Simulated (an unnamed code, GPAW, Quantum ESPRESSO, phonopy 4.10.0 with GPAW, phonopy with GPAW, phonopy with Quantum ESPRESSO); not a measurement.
# LiGeBr3 (Pm-3m): what a setting does to phonons from forces, part 2 of 3

Which setting is enough for the force constants of LiGeBr3 (Pm-3m)?

Quantum ESPRESSO 7.5; DFT PBE, plane waves, GBRV ultrasoft pseudopotentials (first level; the others are named where they enter).

So far, highest optical zone-centre mode (no LO-TO term) (cm⁻¹): step 5 (from forces to phonons, Quantum ESPRESSO PBE (own cell)) 53.6.

The structure was built from a prototype and need not be the compound's stable phase.

## (7) From forces to phonons, shift 0.02 Å

Level of this step: DFT PBE, scalar-relativistic, plane waves, GPAW PAW setups (phonopy 4.10.0 with GPAW).

Contents of phonons.py:

```python
import numpy as np
import phonopy

ph = phonopy.load('phonopy_disp.yaml', produce_fc=False, is_nac=False)
f = np.load('forces.npy')
ph.forces = f - f.mean(axis=1, keepdims=True)
ph.produce_force_constants()
ph.symmetrize_force_constants()
ph.run_qpoints([[0, 0, 0]])
print('THz', np.round(ph.qpoints.frequencies[0], 3))
ph.set_irreps([0, 0, 0], degeneracy_tolerance=0.05)
ph.show_irreps()
```

The run is started by

```
$ python phonons.py
```

The program printed:

```text
THz [-5.072 -5.072 -5.072 -2.544 -2.544 -2.544 -0.89  -0.89  -0.89   0.
  0.     0.     1.64   1.64   1.64 ]

-------------------------------
  Irreducible representations
-------------------------------
q-point: [0. 0. 0.]
Point group: m-3m
Point group at q-point: m-3m

Original rotation matrices:

     1         2         3         4         5         6
 --------  --------  --------  --------  --------  --------
  1  0  0  -1  0  0   0 -1  0   0  1  0  -1  0  0   1  0  0
  0  1  0   0 -1  0   1  0  0  -1  0  0   0 -1  0   0  1  0
  0  0  1   0  0 -1   0  0  1   0  0 -1   0  0  1   0  0 -1

     7         8         9        10        11        12
 --------  --------  --------  --------  --------  --------
[...]
13        14        15        16        17        18
 --------  --------  --------  --------  --------  --------
[...]
37        38        39        40        41        42
[...]
43        44        45        46        47        48
[...]
Transformation matrix:

 1.000  0.000  0.000
 0.000  1.000  0.000
[...]
C2        sgd       C3        S6        C4        S4
[...]
C3        S6        C2        sgd       C3        S6
[...]
C4        S4        C3        S6        C4        S4
[...]
C3        S6        C2        sgd       C3        S6
 --------  --------  --------  --------  --------  --------
[...]
C2        sgd       C3        S6        C4        S4
 --------  --------  --------  --------  --------  --------
[...]
0  0 -1   0  0  1   0  0 -1   0  0  1   0  0 -1   0  0  1
  0 -1  0   0  1  0  -1  0  0   1  0  0   0  1  0   0 -1  0

Character table:

  1 (  -5.072): T1u
    ( 3,   0.0) ( 3, 180.0) ( 1,   0.0) ( 1, 180.0) ( 1, 180.0) ( 1,   0.0)
    ( 1,   0.0) ( 1, 180.0) ( 1, 180.0) ( 1,   0.0) ( 1, 180.0) ( 1,   0.0)
    ( 1, 180.0) ( 1,   0.0) ( 1, 180.0) ( 1,   0.0) ( 0,   0.0) ( 0,   0.0)
[...]
4 (  -2.544): T1u
[...]
7 (  -0.890): T2u
[...]
10 (  -0.000): T1u
[...]
13 (   1.640): T1u
[...]
( 0,   0.0) ( 0,   0.0) ( 1, 180.0) ( 1,   0.0) ( 0,   0.0) ( 0,   0.0)
    ( 1, 180.0) ( 1,   0.0) ( 0,   0.0) ( 0,   0.0) ( 1,   0.0) ( 1, 180.0)
```

The highest optical mode goes from 53.6 cm⁻¹ in the first run to 54.7 cm⁻¹ in the same cell.

## (8) Side by side: Quantum ESPRESSO PBE GBRV ultrasoft 45 (own cell) and GPAW PBE 650, shift 0.02 A

Modes are matched by rank at each shared wavevector, so modes of unlike symmetry can be paired where their order differs.

Worked out from the results:

```
root-mean-square difference : 0.84 cm⁻¹
largest difference          : 1.06 cm⁻¹
```

Mode numbers are those of the first run; the acoustic modes at Γ are left out. Frequencies side by side, by row:

| q (reciprocal lattice) | mode | Quantum ESPRESSO PBE GBRV ultrasoft 45 (own cell) (cm⁻¹) | GPAW PBE 650, shift 0.02 A (cm⁻¹) |
| --- | --- | --- | --- |
| 0 0 0 | 1 | -170.2 | -169.2 |
| 0 0 0 | 2 | -170.2 | -169.2 |
| 0 0 0 | 3 | -170.2 | -169.2 |
| 0 0 0 | 4 | -85.64 | -84.85 |
| 0 0 0 | 5 | -85.64 | -84.85 |
| 0 0 0 | 6 | -85.64 | -84.85 |
| 0 0 0 | 7 | -29.91 | -29.67 |
| 0 0 0 | 8 | -29.91 | -29.67 |
| 0 0 0 | 9 | -29.91 | -29.67 |
| 0 0 0 | 13 | 53.65 | 54.71 |
| 0 0 0 | 14 | 53.65 | 54.71 |
| 0 0 0 | 15 | 53.65 | 54.71 |

The largest difference on the solved modes is 1.06 cm⁻¹, 0.62 % of the first level's largest frequency in size.

## (9) Displaced cells, shift 0.001 Å

Contents of forces.py:

```python
import os
import numpy as np
from ase.io import read, write
from gpaw import GPAW, PW, FermiDirac
from glob import glob
from ase.parallel import parprint, world

def calculator(label):
    return GPAW(mode=PW(650), xc='PBE', kpts={'size': (4, 4, 4), 'gamma': True}, occupations=FermiDirac(0.01),
                convergence={'forces': 1e-4, 'density': 1e-7}, maxiter=200, txt=label + '.txt')

forces = []
for name in sorted(glob('POSCAR-*')):
    atoms = read(name, format='vasp')
    atoms.calc = calculator(name.replace('POSCAR', 'disp'))
    forces.append(atoms.get_forces())
    parprint(name, 'energy', round(atoms.get_potential_energy(), 6), 'eV  largest force', round(float(abs(forces[-1]).max()), 5), 'eV/A', flush=True)
if world.rank == 0:
    np.save('forces.npy', np.array(forces))
```

Contents of POSCAR:

```
Li Ge Br
 1.0000000000000000
     5.5065614000000025    0.0000000000000000    0.0000000000000000
     0.0000000000000000    5.5065614000000025    0.0000000000000000
     0.0000000000000000    0.0000000000000000    5.5065614000000025
 Li  Ge  Br 
   1   1   3
Direct
  0.0000000000000000  0.0000000000000000  0.0000000000000000
  0.5000000000000000  0.5000000000000000  0.5000000000000000
  0.5000000000000000  0.5000000000000000  0.0000000000000000
  0.5000000000000000  0.0000000000000000  0.5000000000000000
  0.0000000000000000  0.5000000000000000  0.5000000000000000
```

Contents of displace.py:

```python
import phonopy
from phonopy.interface.calculator import read_crystal_structure, write_supercells_with_displacements

cell, info = read_crystal_structure('POSCAR', interface_mode='vasp')
ph = phonopy.Phonopy(cell, supercell_matrix=[1, 1, 1], primitive_matrix='P')
ph.generate_displacements(distance=0.001)
write_supercells_with_displacements('vasp', ph.supercell, ph.supercells_with_displacements)
ph.save('phonopy_disp.yaml')
print(len(ph.supercells_with_displacements), 'displaced supercells of', len(ph.supercell), 'atoms')
```

The run is started by

```
$ python displace.py
$ mpirun -n 4 gpaw python forces.py
```

The program printed:

```text
POSCAR-001 energy -14.738231 eV  largest force 0.00069 eV/A
POSCAR-002 energy -14.738231 eV  largest force 0.00118 eV/A
POSCAR-003 energy -14.73823 eV  largest force 0.00083 eV/A
```

The largest force components lie between 6.9e-4 and 0.0012 eV/Å; forces this small want a tight SCF.

## (10) Force constants by phonopy, shift 0.001 Å

phonons.py is that of step 7.

The run is started by

```
$ python phonons.py
```

The program printed:

```text
THz [-5.073 -5.073 -5.073 -2.56  -2.56  -2.56  -0.893 -0.893 -0.893 -0.
  0.     0.     1.633  1.633  1.633]

-------------------------------
  Irreducible representations
-------------------------------
q-point: [0. 0. 0.]
Point group: m-3m
Point group at q-point: m-3m

Original rotation matrices:

     1         2         3         4         5         6
 --------  --------  --------  --------  --------  --------
  1  0  0  -1  0  0   0 -1  0   0  1  0  -1  0  0   1  0  0
  0  1  0   0 -1  0   1  0  0  -1  0  0   0 -1  0   0  1  0
  0  0  1   0  0 -1   0  0  1   0  0 -1   0  0  1   0  0 -1

     7         8         9        10        11        12
 --------  --------  --------  --------  --------  --------
[...]
13        14        15        16        17        18
 --------  --------  --------  --------  --------  --------
[...]
37        38        39        40        41        42
[...]
43        44        45        46        47        48
[...]
Transformation matrix:

 1.000  0.000  0.000
 0.000  1.000  0.000
[...]
C2        sgd       C3        S6        C4        S4
[...]
C3        S6        C2        sgd       C3        S6
[...]
C4        S4        C3        S6        C4        S4
[...]
C3        S6        C2        sgd       C3        S6
 --------  --------  --------  --------  --------  --------
[...]
C2        sgd       C3        S6        C4        S4
 --------  --------  --------  --------  --------  --------
[...]
0  0 -1   0  0  1   0  0 -1   0  0  1   0  0 -1   0  0  1
  0 -1  0   0  1  0  -1  0  0   1  0  0   0  1  0   0 -1  0

Character table:

  1 (  -5.073): T1u
    ( 3,   0.0) ( 3, 180.0) ( 1,   0.0) ( 1, 180.0) ( 1, 180.0) ( 1,   0.0)
    ( 1,   0.0) ( 1, 180.0) ( 1, 180.0) ( 1,   0.0) ( 1, 180.0) ( 1,   0.0)
    ( 1, 180.0) ( 1,   0.0) ( 1, 180.0) ( 1,   0.0) ( 0,   0.0) ( 0,   0.0)
[...]
4 (  -2.560): T1u
[...]
7 (  -0.893): T2u
[...]
10 (  -0.000): T1u
[...]
13 (   1.633): T1u
[...]
( 0,   0.0) ( 0,   0.0) ( 1, 180.0) ( 1,   0.0) ( 0,   0.0) ( 0,   0.0)
    ( 1, 180.0) ( 1,   0.0) ( 0,   0.0) ( 0,   0.0) ( 1,   0.0) ( 1, 180.0)
```

The highest optical mode goes from 53.6 cm⁻¹ in the first run to 54.5 cm⁻¹ in the same cell.

## (11) The two compared: Quantum ESPRESSO PBE GBRV ultrasoft 45 (own cell) and GPAW PBE 650, shift 0.001 A

Modes are paired by rank here, not by symmetry.

Numbers from this step:

| Quantity | Value |
| --- | --- |
| root-mean-square difference | 0.66 cm⁻¹ |
| largest difference | 0.99 cm⁻¹ |

Mode numbers are those of the first run; the acoustic modes at Γ are left out. Frequencies side by side, by row:

| q (reciprocal lattice) | mode | Quantum ESPRESSO PBE GBRV ultrasoft 45 (own cell) (cm⁻¹) | GPAW PBE 650, shift 0.001 A (cm⁻¹) |
| --- | --- | --- | --- |
| 0 0 0 | 1 | -170.2 | -169.2 |
| 0 0 0 | 2 | -170.2 | -169.2 |
| 0 0 0 | 3 | -170.2 | -169.2 |
| 0 0 0 | 4 | -85.64 | -85.4 |
| 0 0 0 | 5 | -85.64 | -85.4 |
| 0 0 0 | 6 | -85.64 | -85.4 |
| 0 0 0 | 7 | -29.91 | -29.8 |
| 0 0 0 | 8 | -29.91 | -29.8 |
| 0 0 0 | 9 | -29.91 | -29.8 |
| 0 0 0 | 13 | 53.65 | 54.48 |
| 0 0 0 | 14 | 53.65 | 54.48 |
| 0 0 0 | 15 | 53.65 | 54.48 |

The largest difference on the solved modes is 0.99 cm⁻¹, 0.58 % of the first level's largest frequency in size.

## (12) Displaced cells, shift 0.005 Å

forces.py is that of step 9.

POSCAR is that of step 9.

Changes to displace.py since step 9:

```diff
@@ -5,3 +5,3 @@
 ph = phonopy.Phonopy(cell, supercell_matrix=[1, 1, 1], primitive_matrix='P')
-ph.generate_displacements(distance=0.001)
+ph.generate_displacements(distance=0.005)
 write_supercells_with_displacements('vasp', ph.supercell, ph.supercells_with_displacements)
```

The run is started by

```
$ python displace.py
$ mpirun -n 4 gpaw python forces.py
```

The program printed:

```text
POSCAR-001 energy -14.738239 eV  largest force 0.00345 eV/A
POSCAR-002 energy -14.738244 eV  largest force 0.00588 eV/A
POSCAR-003 energy -14.738234 eV  largest force 0.00416 eV/A
```

The largest force components lie between 0.0034 and 0.0059 eV/Å; forces this small want a tight SCF.

## (13) Force constants by phonopy, shift 0.005 Å

phonons.py is that of step 10.

The run is started by

```
$ python phonons.py
```

The program printed:

```text
THz [-5.073 -5.073 -5.073 -2.559 -2.559 -2.559 -0.893 -0.893 -0.893 -0.
 -0.     0.     1.634  1.634  1.634]

-------------------------------
  Irreducible representations
-------------------------------
q-point: [0. 0. 0.]
Point group: m-3m
Point group at q-point: m-3m

Original rotation matrices:

     1         2         3         4         5         6
 --------  --------  --------  --------  --------  --------
  1  0  0  -1  0  0   0 -1  0   0  1  0  -1  0  0   1  0  0
  0  1  0   0 -1  0   1  0  0  -1  0  0   0 -1  0   0  1  0
  0  0  1   0  0 -1   0  0  1   0  0 -1   0  0  1   0  0 -1

     7         8         9        10        11        12
 --------  --------  --------  --------  --------  --------
[...]
13        14        15        16        17        18
 --------  --------  --------  --------  --------  --------
[...]
37        38        39        40        41        42
[...]
43        44        45        46        47        48
[...]
Transformation matrix:

 1.000  0.000  0.000
 0.000  1.000  0.000
[...]
C2        sgd       C3        S6        C4        S4
[...]
C3        S6        C2        sgd       C3        S6
[...]
C4        S4        C3        S6        C4        S4
[...]
C3        S6        C2        sgd       C3        S6
 --------  --------  --------  --------  --------  --------
[...]
C2        sgd       C3        S6        C4        S4
 --------  --------  --------  --------  --------  --------
[...]
0  0 -1   0  0  1   0  0 -1   0  0  1   0  0 -1   0  0  1
  0 -1  0   0  1  0  -1  0  0   1  0  0   0  1  0   0 -1  0

Character table:

  1 (  -5.073): T1u
    ( 3,   0.0) ( 3, 180.0) ( 1,   0.0) ( 1, 180.0) ( 1, 180.0) ( 1,   0.0)
    ( 1,   0.0) ( 1, 180.0) ( 1, 180.0) ( 1,   0.0) ( 1, 180.0) ( 1,   0.0)
    ( 1, 180.0) ( 1,   0.0) ( 1, 180.0) ( 1,   0.0) ( 0,   0.0) ( 0,   0.0)
[...]
4 (  -2.559): T1u
[...]
7 (  -0.893): T2u
[...]
10 (  -0.000): T1u
[...]
13 (   1.634): T1u
[...]
( 0,   0.0) ( 0,   0.0) ( 1, 180.0) ( 1,   0.0) ( 0,   0.0) ( 0,   0.0)
    ( 1, 180.0) ( 1,   0.0) ( 0,   0.0) ( 0,   0.0) ( 1,   0.0) ( 1, 180.0)
```

The highest optical mode goes from 53.6 cm⁻¹ in the first run to 54.5 cm⁻¹ in the same cell.

## (14) The two compared: Quantum ESPRESSO PBE GBRV ultrasoft 45 (own cell) and GPAW PBE 650, shift 0.005 A

Modes are paired by rank here, not by symmetry.

Worked out from the results:

```
root-mean-square difference : 0.67 cm⁻¹
```

Mode numbers are those of the first run; the acoustic modes at Γ are left out. Frequencies side by side, by row:

| q (reciprocal lattice) | mode | Quantum ESPRESSO PBE GBRV ultrasoft 45 (own cell) (cm⁻¹) | GPAW PBE 650, shift 0.005 A (cm⁻¹) |
| --- | --- | --- | --- |
| 0 0 0 | 1 | -170.2 | -169.2 |
| 0 0 0 | 2 | -170.2 | -169.2 |
| 0 0 0 | 3 | -170.2 | -169.2 |
| 0 0 0 | 4 | -85.64 | -85.36 |
| 0 0 0 | 5 | -85.64 | -85.36 |
| 0 0 0 | 6 | -85.64 | -85.36 |
| 0 0 0 | 7 | -29.91 | -29.79 |
| 0 0 0 | 8 | -29.91 | -29.79 |
| 0 0 0 | 9 | -29.91 | -29.79 |
| 0 0 0 | 13 | 53.65 | 54.49 |
| 0 0 0 | 14 | 53.65 | 54.49 |
| 0 0 0 | 15 | 53.65 | 54.49 |

The largest difference on the solved modes is 0.99 cm⁻¹, 0.58 % of the first level's largest frequency in size.

## (15) Displaced cells, shift 0.05 Å

forces.py is that of step 12.

POSCAR is that of step 12.

Changes to displace.py since step 12:

```diff
@@ -5,3 +5,3 @@
 ph = phonopy.Phonopy(cell, supercell_matrix=[1, 1, 1], primitive_matrix='P')
-ph.generate_displacements(distance=0.005)
+ph.generate_displacements(distance=0.05)
 write_supercells_with_displacements('vasp', ph.supercell, ph.supercells_with_displacements)
```

The run is started by

```
$ python displace.py
$ mpirun -n 4 gpaw python forces.py
```

The program printed:

```text
POSCAR-001 energy -14.739092 eV  largest force 0.03446 eV/A
POSCAR-002 energy -14.739543 eV  largest force 0.0543 eV/A
POSCAR-003 energy -14.73859 eV  largest force 0.03982 eV/A
```

The largest force components lie between 0.034 and 0.054 eV/Å.

## (16) Force constants by phonopy, shift 0.05 Å

phonons.py is that of step 13.

The run is started by

```
$ python phonons.py
```

The program printed:

```text
THz [-5.069 -5.069 -5.069 -2.457 -2.457 -2.457 -0.87  -0.87  -0.87  -0.
 -0.     0.     1.674  1.674  1.674]

-------------------------------
  Irreducible representations
-------------------------------
q-point: [0. 0. 0.]
Point group: m-3m
Point group at q-point: m-3m

Original rotation matrices:

     1         2         3         4         5         6
 --------  --------  --------  --------  --------  --------
  1  0  0  -1  0  0   0 -1  0   0  1  0  -1  0  0   1  0  0
  0  1  0   0 -1  0   1  0  0  -1  0  0   0 -1  0   0  1  0
  0  0  1   0  0 -1   0  0  1   0  0 -1   0  0  1   0  0 -1

     7         8         9        10        11        12
 --------  --------  --------  --------  --------  --------
[...]
13        14        15        16        17        18
 --------  --------  --------  --------  --------  --------
[...]
37        38        39        40        41        42
[...]
43        44        45        46        47        48
[...]
Transformation matrix:

 1.000  0.000  0.000
 0.000  1.000  0.000
[...]
C2        sgd       C3        S6        C4        S4
[...]
C3        S6        C2        sgd       C3        S6
[...]
C4        S4        C3        S6        C4        S4
[...]
C3        S6        C2        sgd       C3        S6
 --------  --------  --------  --------  --------  --------
[...]
C2        sgd       C3        S6        C4        S4
 --------  --------  --------  --------  --------  --------
[...]
0  0 -1   0  0  1   0  0 -1   0  0  1   0  0 -1   0  0  1
  0 -1  0   0  1  0  -1  0  0   1  0  0   0  1  0   0 -1  0

Character table:

  1 (  -5.069): T1u
    ( 3,   0.0) ( 3, 180.0) ( 1,   0.0) ( 1, 180.0) ( 1, 180.0) ( 1,   0.0)
    ( 1,   0.0) ( 1, 180.0) ( 1, 180.0) ( 1,   0.0) ( 1, 180.0) ( 1,   0.0)
    ( 1, 180.0) ( 1,   0.0) ( 1, 180.0) ( 1,   0.0) ( 0,   0.0) ( 0,   0.0)
[...]
4 (  -2.457): T1u
[...]
7 (  -0.870): T2u
[...]
10 (  -0.000): T1u
[...]
13 (   1.674): T1u
[...]
( 0,   0.0) ( 0,   0.0) ( 1, 180.0) ( 1,   0.0) ( 0,   0.0) ( 0,   0.0)
    ( 1, 180.0) ( 1,   0.0) ( 0,   0.0) ( 0,   0.0) ( 1,   0.0) ( 1, 180.0)
```

The highest optical mode goes from 53.6 cm⁻¹ in the first run to 55.8 cm⁻¹ in the same cell.

## (17) Side by side: Quantum ESPRESSO PBE GBRV ultrasoft 45 (own cell) and GPAW PBE 650, shift 0.05 A

Numbers from this step:

* root-mean-square difference: 2.26 cm⁻¹
* largest difference: 3.68 cm⁻¹

Optical modes, paired by symmetry label. Frequencies side by side, by row:

| q (reciprocal lattice) | mode | Quantum ESPRESSO PBE GBRV ultrasoft 45 (own cell) (cm⁻¹) | GPAW PBE 650, shift 0.05 A (cm⁻¹) |
| --- | --- | --- | --- |
| 0 0 0 | 1 | -170.2 | -169.1 |
| 0 0 0 | 2 | -170.2 | -169.1 |
| 0 0 0 | 3 | -170.2 | -169.1 |
| 0 0 0 | 4 | -85.64 | -81.96 |
| 0 0 0 | 5 | -85.64 | -81.96 |
| 0 0 0 | 6 | -85.64 | -81.96 |
| 0 0 0 | 7 | -29.91 | -29.03 |
| 0 0 0 | 8 | -29.91 | -29.03 |
| 0 0 0 | 9 | -29.91 | -29.03 |
| 0 0 0 | 13 | 53.65 | 55.84 |
| 0 0 0 | 14 | 53.65 | 55.84 |
| 0 0 0 | 15 | 53.65 | 55.84 |

The largest difference on the solved modes is 3.7 cm⁻¹, 2.2 % of the first level's largest frequency in size, on a mode that goes from 86i to 82i cm⁻¹.

## (18) Displaced cells, shift 0.1 Å

forces.py is that of step 15.

POSCAR is that of step 15.

Changes to displace.py since step 15:

```diff
@@ -5,3 +5,3 @@
 ph = phonopy.Phonopy(cell, supercell_matrix=[1, 1, 1], primitive_matrix='P')
-ph.generate_displacements(distance=0.05)
+ph.generate_displacements(distance=0.1)
 write_supercells_with_displacements('vasp', ph.supercell, ph.supercells_with_displacements)
```

The run is started by

```
$ python displace.py
$ mpirun -n 4 gpaw python forces.py
```

The program printed:

```text
POSCAR-001 energy -14.741673 eV  largest force 0.06874 eV/A
POSCAR-002 energy -14.742746 eV  largest force 0.08242 eV/A
POSCAR-003 energy -14.739325 eV  largest force 0.06948 eV/A
```

The largest force components lie between 0.069 and 0.082 eV/Å.

## (19) Force constants by phonopy, shift 0.1 Å

phonons.py is that of step 16.

The run is started by

```
$ python phonons.py
```

The program printed:

```text
THz [-5.058 -5.058 -5.058 -2.138 -2.138 -2.138 -0.806 -0.806 -0.806 -0.
 -0.     0.     1.767  1.767  1.767]

-------------------------------
  Irreducible representations
-------------------------------
q-point: [0. 0. 0.]
Point group: m-3m
Point group at q-point: m-3m

Original rotation matrices:

     1         2         3         4         5         6
 --------  --------  --------  --------  --------  --------
  1  0  0  -1  0  0   0 -1  0   0  1  0  -1  0  0   1  0  0
  0  1  0   0 -1  0   1  0  0  -1  0  0   0 -1  0   0  1  0
  0  0  1   0  0 -1   0  0  1   0  0 -1   0  0  1   0  0 -1

     7         8         9        10        11        12
 --------  --------  --------  --------  --------  --------
[...]
13        14        15        16        17        18
 --------  --------  --------  --------  --------  --------
[...]
37        38        39        40        41        42
[...]
43        44        45        46        47        48
[...]
Transformation matrix:

 1.000  0.000  0.000
 0.000  1.000  0.000
[...]
C2        sgd       C3        S6        C4        S4
[...]
C3        S6        C2        sgd       C3        S6
[...]
C4        S4        C3        S6        C4        S4
[...]
C3        S6        C2        sgd       C3        S6
 --------  --------  --------  --------  --------  --------
[...]
C2        sgd       C3        S6        C4        S4
 --------  --------  --------  --------  --------  --------
[...]
0  0 -1   0  0  1   0  0 -1   0  0  1   0  0 -1   0  0  1
  0 -1  0   0  1  0  -1  0  0   1  0  0   0  1  0   0 -1  0

Character table:

  1 (  -5.058): T1u
    ( 3,   0.0) ( 3, 180.0) ( 1,   0.0) ( 1, 180.0) ( 1, 180.0) ( 1,   0.0)
    ( 1,   0.0) ( 1, 180.0) ( 1, 180.0) ( 1,   0.0) ( 1, 180.0) ( 1,   0.0)
    ( 1, 180.0) ( 1,   0.0) ( 1, 180.0) ( 1,   0.0) ( 0,   0.0) ( 0,   0.0)
[...]
4 (  -2.138): T1u
[...]
7 (  -0.806): T2u
[...]
10 (  -0.000): T1u
[...]
13 (   1.767): T1u
[...]
( 0,   0.0) ( 0,   0.0) ( 1, 180.0) ( 1,   0.0) ( 0,   0.0) ( 0,   0.0)
    ( 1, 180.0) ( 1,   0.0) ( 0,   0.0) ( 0,   0.0) ( 1,   0.0) ( 1, 180.0)
```

The highest optical mode goes from 54 cm⁻¹ in the first run to 59 cm⁻¹ in the same cell.

## (20) Side by side: Quantum ESPRESSO PBE GBRV ultrasoft 45 (own cell) and GPAW PBE 650, shift 0.1 A

Numbers from this step:

```yaml
root_mean_square_difference: 7.82 cm⁻¹
largest_difference: 14.33 cm⁻¹
```

Optical modes, paired by symmetry label. Frequencies side by side, by row:

| q (reciprocal lattice) | mode | Quantum ESPRESSO PBE GBRV ultrasoft 45 (own cell) (cm⁻¹) | GPAW PBE 650, shift 0.1 A (cm⁻¹) |
| --- | --- | --- | --- |
| 0 0 0 | 1 | -170.2 | -168.7 |
| 0 0 0 | 2 | -170.2 | -168.7 |
| 0 0 0 | 3 | -170.2 | -168.7 |
| 0 0 0 | 4 | -85.64 | -71.31 |
| 0 0 0 | 5 | -85.64 | -71.31 |
| 0 0 0 | 6 | -85.64 | -71.31 |
| 0 0 0 | 7 | -29.91 | -26.9 |
| 0 0 0 | 8 | -29.91 | -26.9 |
| 0 0 0 | 9 | -29.91 | -26.9 |
| 0 0 0 | 13 | 53.65 | 58.93 |
| 0 0 0 | 14 | 53.65 | 58.93 |
| 0 0 0 | 15 | 53.65 | 58.93 |

The largest difference on the solved modes is 14.3 cm⁻¹, 8.4 % of the first level's largest frequency in size, on a mode that goes from 86i to 71i cm⁻¹.

(Continued in part 3 of 3.)

[Host names and launcher messages were left out of these logs when they were recorded.]

[Logs are printed without paths, hosts, clocks, repeated set-up lines and the standing remarks that a program may print on its own settings, such as how far it seeks lower states.]

[Hosts, paths, dates, database ids (printed as entryN), source tags and the programs' standing remarks are cut or masked in the printed files.]
